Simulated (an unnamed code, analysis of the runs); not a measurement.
# Scatterers in a linear Au chain, part 2 of 3

Wanted: T(E), conductance and thermopower of the chain with each of a few defects.

unnamed code; DFT PBEsol, plane waves, PAW; relaxation of a chain's period (the session's first sound run).

So far, conductance of the junction (G₀): step 5 (the open system, 13 atoms, spin collinear, start atoms) 0.857. Also conductance of the lead as this run defines it (G₀): step 3 (the wire at its relaxed period) 1.85.

**6. Conductance and thermopower from T(E), 13 atoms**

This step: Landauer integrals over the computed T(E), interpolated linearly between its energies (analysis of the runs above).

Conductance and thermopower are moments of T(E) over the thermal window; sliding the window along E stands for a gate that leaves T(E) rigid.

Numbers from this step:

* conductance at 300 K, interpolated from T(E): 0.8578 G₀
* thermopower at 300 K: 1.126 μV/K
* Lorenz number over L0: 1.014
* spin polarisation of the transmission: 4.356 %

T(E) held rigid; rough near sharp steps of T(E). The conductance at 300 K by shift of the leads' level:

shift of the leads' level (eV), conductance at 300 K (G₀) and a bar from the least value:
```
    -1.65      0.867 ##########################
    -1.55      0.671 ###########
    -1.45      0.683 ############
    -1.40      0.773 ###################
    -1.30      0.785 ####################
    -1.20      0.563 ##
    -1.10      0.532 
    -1.05      0.561 ##
    -0.95      0.685 ############
    -0.85      0.823 #######################
    -0.75      0.901 #############################
    -0.65      0.918 ##############################
    -0.60      0.915 ##############################
    -0.50      0.900 #############################
    -0.40      0.891 ############################
    -0.30      0.897 ############################
    -0.20      0.916 ##############################
    -0.15      0.905 #############################
    -0.05      0.870 ##########################
     0.05      0.857 #########################
     0.15      0.872 ##########################
     0.20      0.882 ###########################
     0.30      0.908 #############################
     0.40      0.905 #############################
     0.50      0.640 ########
     0.60      0.664 ##########
     0.65      0.725 ###############
     0.75      0.784 ####################
     0.85      0.808 #####################
     0.95      0.822 #######################
     1.05      0.830 #######################
     1.10      0.834 #######################
     1.20      0.839 ########################
     1.30      0.842 ########################
     1.40      0.845 ########################
     1.45      0.846 ########################
     1.55      0.848 #########################
     1.65      0.850 #########################
```

T(E) held rigid; rough near sharp steps of T(E). Thermopower at 300 K against shift of the leads' level:

shift of the leads' level (eV), thermopower at 300 K (μV/K) and a bar from the least value:
```
    -1.65       21.4 ###########################
    -1.55       12.7 #####################
    -1.45      -14.7 #
    -1.40      -14.2 #
    -1.30       16.8 ########################
    -1.20       15.9 #######################
    -1.10       -4.2 ########
    -1.05      -10.8 ###
    -0.95      -15.4 
    -0.85      -10.0 ####
    -0.75       -3.6 #########
    -0.65        0.0 ############
    -0.60        0.8 ############
    -0.50        1.1 ############
    -0.40        0.2 ############
    -0.30       -1.2 ###########
    -0.20        0.0 ###########
    -0.15        2.7 ##############
    -0.05        2.3 #############
     0.05       -0.5 ###########
     0.15       -1.6 ##########
     0.20       -1.9 ##########
     0.30       -2.0 ##########
     0.40        8.5 ##################
     0.50       24.9 ##############################
     0.60      -13.8 #
     0.65       -9.5 ####
     0.75       -3.4 #########
     0.85       -1.6 ##########
     0.95       -0.9 ###########
     1.05       -0.6 ###########
     1.10       -0.5 ###########
     1.20       -0.4 ###########
     1.30       -0.3 ###########
     1.40       -0.2 ###########
     1.45       -0.2 ###########
     1.55       -0.2 ###########
     1.65       -0.1 ###########
```

The two levels move by half the bias each and T(E) is held rigid. Table of current from the zero-bias T(E) by bias:

```tsv
bias (V)	current from the zero-bias T(E) (μA)
0.000	0
0.100	6.66
0.200	13.4
0.300	20.2
0.400	27.1
0.500	34.1
0.600	41.1
0.700	48.1
0.800	55.1
0.900	61.9
1.000	68.2
1.100	74.0
1.200	80.0
1.300	86.2
1.400	92.7
1.500	99.2
1.600	106
1.700	112
1.800	118
1.900	124
2.000	130
```

By hand, Mott's formula: S = −(π²k²T/3e) d ln T/dE, and π²k²T/3e = 7.33 μV/K × eV at 300 K. The computed T is 1.76 at -0.075 eV and 1.71 at +0.065 eV (both spins added), so d ln T/dE ≈ -0.180 per eV and S ≈ 1.32 μV/K, against 1.13 from the integrals.

The thermopower is 1.13 μV/K. The Lorenz ratio is 1.01, where the Wiedemann-Franz law gives 1. Moving the level by up to 0.1 eV either way gives -1.3 to 2.8 μV/K.

**7. Relaxing the junction, 15 atoms, spin none, start network**

This step: DFT PBEsol, plane waves, PAW; relaxation of a junction in a chain, ends held (unnamed code).

System of this step: linear Au chain, SS set into the chain. The cell holds 15 atoms: 13 Au and 2 S. Its edges and angles: a = 7.500 Å, b = 7.500 Å, c = 36.934 Å, α = 90.0°, β = 90.0°, γ = 90.0°. Regions: held atoms, 7 atoms (7 Au); free atoms, 8 atoms (6 Au and 2 S). Vacuum lies along a and b. The structure's axis is c.

8 atoms at the defect are free to relax, while 7 stay where the perfect chain has them, so that the ends still repeat as a lead.

Contents of input.yaml:

```yaml
crystal:
  lattice:
    - [7.5, 0.0, 0.0]
    - [0.0, 7.5, 0.0]
    - [0.0, 0.0, 36.9342]
  atoms:
    - { symbol: Au, position: [0.5, 0.5, 0.0] }
    - { symbol: Au, position: [0.5, 0.5, 0.068489368] }
    - { symbol: Au, position: [0.5, 0.5, 0.136978735] }
    - { symbol: Au, position: [0.5, 0.5, 0.205468103] }
    - { symbol: Au, position: [0.5, 0.5, 0.27395747] }
    - { symbol: Au, position: [0.5, 0.5, 0.342446838] }
    - { symbol: Au, position: [0.5, 0.5, 0.410936205] }
    - { symbol: Au, position: [0.5, 0.5, 0.589063795] }
    - { symbol: Au, position: [0.5, 0.5, 0.657553162] }
    - { symbol: Au, position: [0.5, 0.5, 0.72604253] }
    - { symbol: Au, position: [0.5, 0.5, 0.794531897] }
    - { symbol: Au, position: [0.5, 0.5, 0.863021265] }
    - { symbol: Au, position: [0.5, 0.5, 0.931510632] }
    - { symbol: S, position: [0.52, 0.5, 0.472924823] }
    - { symbol: S, position: [0.48, 0.5, 0.527075177] }
kpoints:
  mp_grid: { grid: [1, 1, 2] }
scf:
  occupations: { method: fermi_dirac, width: 0.05 }
hamiltonian:
  xc: pbesol
relax:
  constraints: [{ sites: [0, 1, 2, 3, 10, 11, 12] }]
  f_tol: 0.03
  max_steps: 40
```

On the command line:

```console
> dft run input.yaml --threads 4 --pin off --max-ram 8192MiB --backend cpu --events-out ev --progress --plain --runs-dir out
```

Run time: 82 s. Hardware: 4 threads of Arm Neoverse V2, shared host; peak memory 2.9 GiB.

This run has no spin polarisation although its electron count is odd.

Relaxation path:

```tsv
step	energy less that of the first step (eV)	largest force component (eV/Å)
1	0.0000	0.4905
2	-0.2201	0.6831
3	-0.5917	1.2732
4	-0.8274	1.4946
5	-0.9685	1.0594
6	-1.0598	0.2933
7	-1.0763	0.4241
8	-1.1084	0.0710
9	-1.1104	0.0398
10	-1.1109	0.0111
```

Forces are held to the 4 operations that the run works with; a distortion that breaks them can't arise in this run.

The atoms that moved most (Å):

```tsv
atom	dx	dy	dz	length
S14	0.517	0.000	0.260	0.579
S15	-0.517	0.000	-0.260	0.579
Au9	0.274	0.000	-0.264	0.380
Au6	-0.274	0.000	0.264	0.380
Au10	-0.323	0.000	-0.134	0.350
Au5	0.323	0.000	0.134	0.350
Au8	-0.110	0.000	-0.327	0.345
Au7	0.110	0.000	0.327	0.345
```

This step gave:

- energy at zero smearing: -170837.3954 eV

The largest force component on a free atom ends at 0.011 eV/Å, under the limit of 0.03. The first S ends nearest to S at 1.99 Å and Au at 2.29 Å.

**8. Transmission, 15 atoms, spin none, start network**

This step: DFT PBEsol, plane waves, PAW; transmission of a junction in a chain (unnamed code).

The transmission is computed for this geometry, without spin, unlike the transmission run before.

Contents of input.yaml:

```yaml
crystal:
  lattice:
    - [7.5, 0.0, 0.0]
    - [0.0, 7.5, 0.0]
    - [0.0, 0.0, 36.9342]
  atoms:
    - { symbol: Au, position: [0.5, 0.5, 0.0] }
    - { symbol: Au, position: [0.5, 0.5, 0.068489368] }
    - { symbol: Au, position: [0.5, 0.5, 0.136978735] }
    - { symbol: Au, position: [0.5, 0.5, 0.205468103] }
    - { symbol: Au, position: [0.5431053317, 0.5, 0.2775868961] }
    - { symbol: Au, position: [0.4635202648, 0.5, 0.3495923271] }
    - { symbol: Au, position: [0.514606, 0.5, 0.4197819885] }
    - { symbol: Au, position: [0.485394, 0.5, 0.5802180115] }
    - { symbol: Au, position: [0.5364797352, 0.5, 0.6504076729] }
    - { symbol: Au, position: [0.4568946683, 0.5, 0.7224131039] }
    - { symbol: Au, position: [0.5, 0.5, 0.794531897] }
    - { symbol: Au, position: [0.5, 0.5, 0.863021265] }
    - { symbol: Au, position: [0.5, 0.5, 0.931510632] }
    - { symbol: S, position: [0.5889613095, 0.5, 0.4799576653] }
    - { symbol: S, position: [0.4110386905, 0.5, 0.5200423347] }
kpoints:
  mp_grid: { grid: [1, 1, 4] }
scf:
  occupations: { method: fermi_dirac, width: 0.05 }
hamiltonian:
  xc: pbesol
output:
  transmission:
    e_range: [-2, 2]
    de: 0.035
    kmesh: [1, 1]
    reduced_basis: true
    leads: [[12, 0]]
  dos: { projected: true, e_range: [-4, 3] }
  write_potential: true
  write_density: true
  volumetric_format: npy
```

Wall time 60 s (4 threads); peak memory 4.1 GiB; 3.7 min of CPU time.

This step gave:

```yaml
energy_at_zero_smearing: -170837.3867 eV
transmission_at_the_energy_nearest_the_fermi_level_one_spin: 0.6035
channels_at_the_energy_nearest_the_fermi_level_one_spin: 3
step_of_the_lead_s_hamiltonian: 28.8 meV
conductance_of_the_junction: 0.5863 G₀
```

The transmission, one spin by energy, zero at the Fermi level:

energy (eV), transmission, one spin and a bar:
```
    -2.00       1.64 #######################
    -1.90       1.76 #########################
    -1.79       1.59 ######################
    -1.69       1.04 ##############
    -1.58       0.55 ######
    -1.48       0.35 ###
    -1.37       0.38 ###
    -1.26       0.77 #########
    -1.23       0.48 #####
    -1.12       1.12 ###############
    -1.05       2.11 ##############################
    -1.02       1.58 ######################
    -0.92       0.46 #####
    -0.84       1.25 #################
    -0.81       0.95 ############
    -0.70       1.08 ##############
    -0.60       0.96 ############
    -0.49       0.87 ###########
    -0.39       0.77 #########
    -0.28       0.66 ########
    -0.18       0.60 #######
    -0.07       0.64 #######
    -0.01       0.60 #######
     0.07       0.51 #####
     0.17       0.42 ####
     0.28       0.35 ###
     0.38       0.29 ##
     0.48       0.25 #
     0.59       0.21 #
     0.69       0.19 
     0.80       0.18 
     0.91       0.17 
     1.01       0.16 
     1.11       0.16 
     1.22       0.17 
     1.36       0.18 
     1.47       0.19 
     1.57       0.21 #
     1.68       0.24 #
     1.78       0.28 ##
     1.89       0.32 ##
     1.99       0.38 ###
```

Table of open channels of the lead, one spin by energy, zero at the Fermi level:

```tsv
energy (eV)	open channels of the lead, one spin
-2.000	3
-1.895	3
-1.790	3
-1.685	3
-1.615	3
-1.510	5
-1.405	5
-1.300	5
-1.195	5
-1.090	6
-0.985	6
-0.915	6
-0.810	4
-0.705	4
-0.600	4
-0.495	4
-0.390	4
-0.285	4
-0.215	4
-0.110	3
-0.005	3
0.100	1
0.205	1
0.310	1
0.415	1
0.485	1
0.590	1
0.695	1
0.800	1
0.905	1
1.010	1
1.115	1
1.185	1
1.290	1
1.395	1
1.500	1
1.605	1
1.710	1
1.815	1
1.885	1
```

Projected DOS an atom over height of the atomic layer and energy from the Fermi level. Layers: Au Au Au Au Au Au Au S S Au Au Au Au Au Au (hydrogen named only where alone); broadened by a Gaussian of 0.15 eV, since few k-points sample the long cell.

Ten even steps from '_' (0.0 states/eV) to '@' (10.7 states/eV), each cell a mean:
```
______________________________
______________________________
______________________________
______________________________
______________________________
......________....________....
::::--::..____....____..::--::
....::--::..________..::--::..
::::..--==--________--==--..::
++==++####++..____..++####++==
********##@@..____..@@##******
++++++--==**..____..**==--++++
::==::....::..____..::....::==
__..__..::..++____++..::..__..
..____..::..@@____@@..::..____
..__........--____--........__
__..::..__....____....__..::..
..::::..____..____..____..::::
::....______::____::______....
____________::____::__________
______________________________
______________________________
```
Columns: height of the atomic layer (Å) from 0 to 34.4 (not evenly spaced); rows upwards: energy from the Fermi level (eV) from -3.98 to 1.47.

The conductance is 0.586 G₀, with 3 channels a spin open in the lead. The lead's Hamiltonian steps by 28.8 meV, which the program calls too much for a lead. The largest term of the program's error estimate is 10 %.

**9. Landauer integrals, 15 atoms**

This step: Landauer integrals over the computed T(E), interpolated linearly between its energies (analysis of the runs above).

Numbers from this step:

| Quantity | Value |
| --- | --- |
| conductance at 300 K, interpolated from T(E) | 0.5849 G₀ |
| thermopower at 300 K | 11.15 μV/K |
| Lorenz number over L0 | 0.9636 |

T(E) held rigid; rough near sharp steps of T(E). The conductance at 300 K by shift of the leads' level:

```tsv
shift of the leads' level (eV)	conductance at 300 K (G₀)
-1.6	0.653
-1.4	0.375
-1.2	0.610
-1.0	1.28
-0.8	0.960
-0.6	0.964
-0.4	0.780
-0.2	0.615
0.0	0.585
0.2	0.404
0.4	0.283
0.6	0.213
0.8	0.177
1.0	0.163
1.2	0.165
1.4	0.183
1.6	0.220
```

T(E) held rigid; rough near sharp steps of T(E). Thermopower at 300 K against shift of the leads' level:

```tsv
shift of the leads' level (eV)	thermopower at 300 K (μV/K)
-1.65	40.1
-1.55	37.2
-1.45	5.48
-1.40	-20.8
-1.30	-19.1
-1.20	-35.6
-1.10	-39.0
-1.05	7.65
-0.95	65.2
-0.85	-43.9
-0.75	-7.01
-0.65	6.12
-0.60	7.94
-0.50	7.18
-0.40	9.44
-0.30	10.1
-0.20	1.43
-0.15	-2.60
-0.05	5.86
0.05	13.6
0.15	13.6
0.20	13.6
0.30	13.2
0.40	12.1
0.50	10.5
0.60	8.65
0.65	7.70
0.75	5.78
0.85	3.91
0.95	2.09
1.05	0.350
1.10	-0.496
1.20	-2.14
1.30	-3.73
1.40	-5.26
1.45	-6.01
1.55	-7.46
1.65	-8.83
```

The two levels move by half the bias each and T(E) is held rigid. Table of current from the zero-bias T(E) by bias:

```tsv
bias (V)	current from the zero-bias T(E) (μA)
0.000	0
0.100	4.51
0.200	8.93
0.300	13.2
0.400	17.2
0.500	21.1
0.600	25.0
0.700	28.9
0.800	33.0
0.900	37.2
1.000	41.4
1.100	45.8
1.200	50.3
1.300	54.9
1.400	59.7
1.500	64.5
1.600	69.0
1.700	73.1
1.800	76.2
1.900	79.4
2.000	84.0
```

The thermopower is 11.2 μV/K. The Lorenz ratio is 0.96, where the Wiedemann-Franz law gives 1. Moving the level by up to 0.1 eV either way gives 0.17 to 14 μV/K.

**10. Relaxation of the scattering region, 13 atoms, spin collinear, start atoms**

This step: DFT PBEsol, plane waves, PAW; relaxation of a junction in a chain, ends held (unnamed code).

System of this step: linear Au chain, two Au replaced by Re, 3 periods apart. The cell holds 13 atoms: 11 Au and 2 Re. Cell: a = 7.500 Å, b = 7.500 Å, c = 33.425 Å, α = 90.0°, β = 90.0°, γ = 90.0°. Regions: held atoms, 8 atoms (8 Au); free atoms, 5 atoms (3 Au and 2 Re). Vacuum lies along a and b. The structure's axis is c.

5 atoms at the defect are free to relax, while 8 stay where the perfect chain has them, so that the ends still repeat as a lead.

Contents of input.yaml:

```yaml
crystal:
  lattice:
    - [7.5, 0.0, 0.0]
    - [0.0, 7.5, 0.0]
    - [0.0, 0.0, 33.4248]
  atoms:
    - { symbol: Au, position: [0.5, 0.5, 0.0] }
    - { symbol: Au, position: [0.5, 0.5, 0.075680333] }
    - { symbol: Au, position: [0.5, 0.5, 0.151360666] }
    - { symbol: Au, position: [0.5, 0.5, 0.227040999] }
    - { symbol: Au, position: [0.5, 0.5, 0.302721333] }
    - { symbol: Re, position: [0.5, 0.5, 0.382440583], spin: 2.0 }
    - { symbol: Au, position: [0.5, 0.5, 0.462159833] }
    - { symbol: Au, position: [0.5, 0.5, 0.537840167] }
    - { symbol: Re, position: [0.5, 0.5, 0.617559417], spin: 2.0 }
    - { symbol: Au, position: [0.5, 0.5, 0.697278667] }
    - { symbol: Au, position: [0.5, 0.5, 0.772959001] }
    - { symbol: Au, position: [0.5, 0.5, 0.848639334] }
    - { symbol: Au, position: [0.5, 0.5, 0.924319667] }
magnetization:
  spin_polarized: true
kpoints:
  mp_grid: { grid: [1, 1, 2] }
scf:
  occupations: { method: fermi_dirac, width: 0.05 }
hamiltonian:
  xc: pbesol
relax:
  constraints: [{ sites: [0, 1, 2, 3, 9, 10, 11, 12] }]
  f_tol: 0.03
  max_steps: 40
```

The job ended after 84 s (4 threads; peak memory 4.4 GiB; 5.4 min of CPU time).

Step by step:

```tsv
step	energy less that of the first step (eV)	largest force component (eV/Å)
1	0.0000	1.5537
2	-0.2833	0.2737
3	-0.2881	0.0145
4	-0.2881	0.0146
```

The atoms that moved most (Å):

```tsv
atom	dx	dy	dz	length
Au8	0.000	0.000	0.205	0.205
Au5	0.000	0.000	0.176	0.176
Re9	0.000	0.000	0.111	0.111
Re6	0.000	0.000	0.063	0.063
Au7	0.000	0.000	-0.029	0.029
```

Numbers from this step:

```yaml
energy_at_zero_smearing: -164519.6872 eV
total_moment: 0.1433 μB
absolute_moment: 10.35 μB
```

Site moment by atom:

```tsv
atom	site moment (μB)
Au1	0.02
Au2	0.02
Au3	0.00
Au4	0.02
Au5	0.17
Re6	3.16
Au7	0.14
Au8	-0.14
Re9	-3.15
Au10	-0.16
Au11	-0.01
Au12	0.03
Au13	0.03
```

The largest force component on a free atom ends at 0.015 eV/Å, under the limit of 0.03. The first Re ends nearest to Au at 2.55 Å and Au at 2.57 Å; its sphere holds +3.16 μB.

(Part 2 of 3 ends here.)

[Logs are printed without paths, hosts, clocks, repeated set-up lines and the standing remarks that a program may print on its own settings, such as how far it seeks lower states.]

[Hosts, paths, dates, database ids (printed as entryN), source tags and the programs' standing remarks are cut or masked in the printed files.]
